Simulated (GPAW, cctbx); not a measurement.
# BRh: deformation density and structure factors from DFT

Question: by how much does bonding change the X-ray structure factors of BRh, and what does a routine refinement make of it?

The structure was built from the NiAs structure type, with a starting volume within about 10 % of a database entry's, and then relaxed; it need not be the stable form. All numbers below are calculated.

## Step 1: Find the equilibrium geometry

The density hangs on the geometry, so cell and atoms are relaxed first, with the symmetry held. The cutoff is set higher than for the density because stress converges slowly with plane waves.

Settings: GPAW 26.7.0, PBE, 670 eV, 7×7×4 k-points (along the axes of the calculation cell), Fermi–Dirac width 0.1 eV, BFGS to 0.03 eV/Å.

```text
cell
1.0
     3.036308364    0.000000000    0.000000000
    -1.518154182    2.629520177    0.000000000
     0.000000000    0.000000000    4.634376607
B Rh
2 2
Direct
0.000000000 0.000000000 0.000000000
0.000000000 0.000000000 0.500000000
0.333333333 0.666666667 0.250000000
0.666666667 0.333333333 0.750000000
```

```console
$ OMP_NUM_THREADS=1 mpirun -n 4 gpaw python run.py > gpaw.log
```

```text
BFGS:    0      -28.602870        2.724170
BFGS:    1      -28.833096        2.137880
BFGS:    2      -29.200241        0.416283
BFGS:    3      -29.212838        0.556350
...
BFGS:    8      -29.423689        0.663157
BFGS:    9      -29.470298        0.227828
BFGS:   10      -29.475317        0.009172
cell  3.3913 3.3913 4.1385  90.00 90.00 120.00
volume 41.220 A^3, largest force 0.000 eV/A, largest stress 0.14 GPa
```

The cell moved far, while the k-mesh and basis were chosen for the start, so the final shape may be somewhat biased.

After 10 steps the volume has changed by +11.4 % and the energy by -0.872 eV; the largest stress left is 0.14 GPa. It took 1.9 min on 4 cores of Arm Neoverse N1 (shared host), peak memory 0.82 GiB.

Relaxed structure: P6_3/mmc (no. 194), a = 3.3913 Å, b = 3.3913 Å, c = 4.1385 Å, α = 90.00°, β = 90.00°, γ = 120.00°.

| atom | mult. | x | y | z |
| --- | --- | --- | --- | --- |
| Rh1 | 2 | 1/3 | 2/3 | 1/4 |
| B1 | 2 | 0 | 0 | 0 |

## Step 2: The all-electron density

X-rays see the whole electron density, so the PAW density is rebuilt with its core regions. Subtracting spherical free atoms from the same code cancels the cores and leaves the deformation density Δρ, the part due to bonding.

Settings: PBE, 550 eV, 8×8×6 k-points (along the axes of the calculation cell), Fermi–Dirac width 0.1 eV; primitive cell of 4 atoms.

```console
$ OMP_NUM_THREADS=1 mpirun -n 4 gpaw python run.py > gpaw.log
```

```text
|iter:   1|       0s |  -32.284329 | +0.29 |       |
|iter:   2|       2s |  -31.257018 | -1.59 | -0.95 |
|iter:   3|       3s |  -29.464176 | -0.99 | -1.04 |
...
|iter:   7|       8s |  -29.436615c| -5.18 | -3.51 |
|iter:   8|       9s |  -29.436618c| -6.57 | -4.17c|
|iter:   9|      11s |  -29.436618c| -7.69c| -4.63c|
```

```text
grid (40, 40, 48)  electrons 100.000  moved by bonding 0.768 e
deformation density beyond 0.5 A of the nuclei: max 0.373, min -0.295 e/A^3
atom        x       y       z   Voronoi charge  moment
Rh1    0.3333  0.6667  0.2500      0.254       0.00
Rh2    0.6667  0.3333  0.7500      0.254       0.00
B 3    0.0000  0.0000  0.0000     -0.254       0.00
B 4    0.0000  0.0000  0.5000     -0.254       0.00
mean inner potential of superposed free atoms 27.850 V
total magnetic moment 0.000 muB
```

Deformation density in a plane through the shortest contact of the B atom at the origin, in 0.01 e/Å³ (clipped at ±99); x from -1.6 to 3.7 Å, y from 2.4 down to -2.4 Å:

```text
  0  -2  -2  -1   1  -2 -12  -6  -6 -12  -2   1  -1  -2  -2   0
 -1  -2  -2  -1   0   3  34   .   .  34   3   0  -1  -2  -2  -1
  0  -1  -2  -1   0  -1 -10   .   . -10  -1   0  -1  -2  -1   0
  1  -1  -1   1   3   4   0  -2  -2   0   4   3   1  -1  -1   1
  1   1   1   1   3   6   7   6   6   7   6   3   1   1   1   1
 -2   1   2  -2   .   .   0   3   3   0   .   .  -2   2   1  -2
 -5  -1   1  -6   .   .  -6   0   0  -6   .   .  -6   1  -1  -5
  0   3   3   0   .   .  -2   1   1  -2   .   .   0   3   3   0
  7   7   6   7   6   3   1   1   1   1   3   6   7   6   7   7
  0  -2  -2  -1   4   3   1  -1  -1   1   3   4  -1  -2  -2   0
 -7   .   . -13  -1   0   0  -2  -2   0   0  -1 -13   .   .  -7
 29   .   .  38   5   0  -1  -2  -2  -1   0   5  38   .   .  29
-10 -11  -1 -14  -3   1   0  -2  -2   0   1  -3 -14  -1 -11 -10
```

Atoms in or within 0.15 Å of the plane: Rh (3.1, -2.0), Rh (-1.0, -2.0), Rh (1.0, 2.0), B (0.0, 0.0), B (2.1, 0.0) Å. Dots mark points within about 0.45 Å of a nucleus; large values next to them are atomic features.

B gains most (-0.25 e) and Rh loses most (+0.25 e), which isn't the order of electronegativity: valence and coordination count too, and Voronoi cells cut space at the midplane whatever the atoms' sizes. Such charges fall far short of formal ones, since overlapping free atoms already put density on their neighbours. Along the shortest contact from the B atom at the map's origin, B–B at 2.07 Å, Δρ is +0.02 e/Å³ at the midpoint: little piles up between the atoms. At the midpoints of other shortest contacts it is +0.06 (Rh–B, 2.21 Å) and +0.02 (Rh–Rh, 2.85 Å) e/Å³. Point values carry grid noise of about 0.01 e/Å³. The run needed 9 iterations, 21 s.

## Step 3: Structure factors

The Fourier components of Δρ, added to those of the free atoms, give the static X-ray structure factors; the Mott–Bethe relation turns them into the Fourier components V of the potential that fast electrons feel.

```text
static structure factors of the conventional cell: F in electrons, V (Mott-Bethe) in volts
   h  k  l      d  |F| table  |F| free   |F| DFT   change   |V| free  |V| DFT  change %
   1  0  0  2.9370    31.740    31.675    31.313   -0.362     3.189    3.536     10.9
   1  0  1  2.3951    61.623    61.527    61.334   -0.193    10.471   10.594      1.2
   0  0  2  2.0692    62.794    62.696    62.153   -0.543     8.239    8.498      3.1
   1  1  0  1.6956    65.867    65.857    65.651   -0.207    10.916   10.982      0.6
   1  0  2  1.6916    34.894    34.896    34.786   -0.110     6.397    6.432      0.5
   2  0  0  1.4685    25.138    25.145    25.348    0.203     2.363    2.315     -2.1
   2  0  1  1.3839    48.316    48.359    48.286   -0.072     6.301    6.316      0.2
   1  1  2  1.3115    50.731    50.797    50.798    0.001     5.586    5.586     -0.0
   1  0  3  1.2486    45.634    45.705    45.681   -0.024     5.589    5.593      0.1
   2  0  2  1.1976    29.022    29.065    29.078    0.013     4.136    4.134     -0.0
   2  1  0  1.1101    21.428    21.487    21.584    0.097     1.852    1.838     -0.7
   2  1  1  1.0722    41.785    41.875    41.989    0.114     4.610    4.596     -0.3
   0  0  4  1.0346    50.351    50.442    50.582    0.140     5.899    5.882     -0.3
   2  0  3  1.0054    40.239    40.323    40.313   -0.009     4.229    4.230      0.0
```

The largest X-ray change is -0.54 e on 002, 0.9 % of |F|. For electrons V goes as (Z − F)/g², so a change of F counts against Z − F, which is small at low angle and wherever the atoms' terms cancel: |V| of 100 moves by +10.9 % (3.19 to 3.54 V) against -1.1 % in |F|. The tabulated Hartree–Fock atoms differ from the free DFT atoms by up to 0.10 e, so the choice of reference atom matters too.

## Step 4: Refining ordinary atoms against data with bonding

Routine crystallography fits spherical atoms. To see the bias, intensities are simulated from tabulated atoms plus the DFT change ΔF, so that bonding alone can misfit (1730 reflections of the full sphere, merged to the counts below, to 0.45 Å, 1.5 % proportional noise plus counting noise, assumed isotropic U as listed, Δρ smeared by the mean U) and refined with cctbx over different ranges.

| range | data | R1 | GooF | U Rh1 (true 0.0087) | U B1 (true 0.0164) | largest shift (Å) | Δρ max, min (e/Å³) |
| --- | --- | --- | --- | --- | --- | --- | --- |
| all data | 111 | 0.0033 | 1.07 | 0.0087 | 0.0169 | 0.0000 | 0.23, -0.27 |
| low resolution, d > 0.84 | 23 | 0.0041 | 1.37 | 0.0086 | 0.0169 | 0.0000 | 0.24, -0.13 |
| high order, d < 0.75 | 81 | 0.0026 | 0.97 | 0.0087 | 0.0170 | 0.0000 | 0.16, -0.15 |
| occupancies free, d > 0.7 | 35 | 0.0039 | 1.36 | 0.0086 | 0.0166 | 0.0000 | 0.22, -0.19 |

With all data GooF is 1.07, diluted by the many high-angle data; the misfit shows at low resolution; the top residual peak, near noise level, lies 0.84 Å from Rh and 1.53 Å from B. No U is off by more than 3 s.u. at low resolution. Symmetry fixes every coordinate, so the shifts are zero by construction. With Rh1 held at 1 and the scale free, the other occupancies refine to B1 0.997(0.019), within three s.u. of full.

## Step 5: Answer

Bonding moves 0.77 e in the primitive cell of BRh and changes the structure factors of the conventional cell in the table above by at most 0.54 e (002, 0.9 %), and among reflections above 2 % of the strongest by up to 1.1 % (100). The shortest bond, B–B, has Δρ = +0.02 e/Å³ at its midpoint. With all data GooF is 1.07, diluted by the many high-angle data. Limits: static density, frozen cores, no spin–orbit coupling.

[Outputs are excerpts: Python notices, other lines and further rows are left out; steps that failed or that the build refused (PBEsol, TPSS) are not shown.]

[Logs are printed without paths, hosts, clocks, repeated set-up lines and the standing remarks that a program may print on its own settings, such as how far it seeks lower states.]
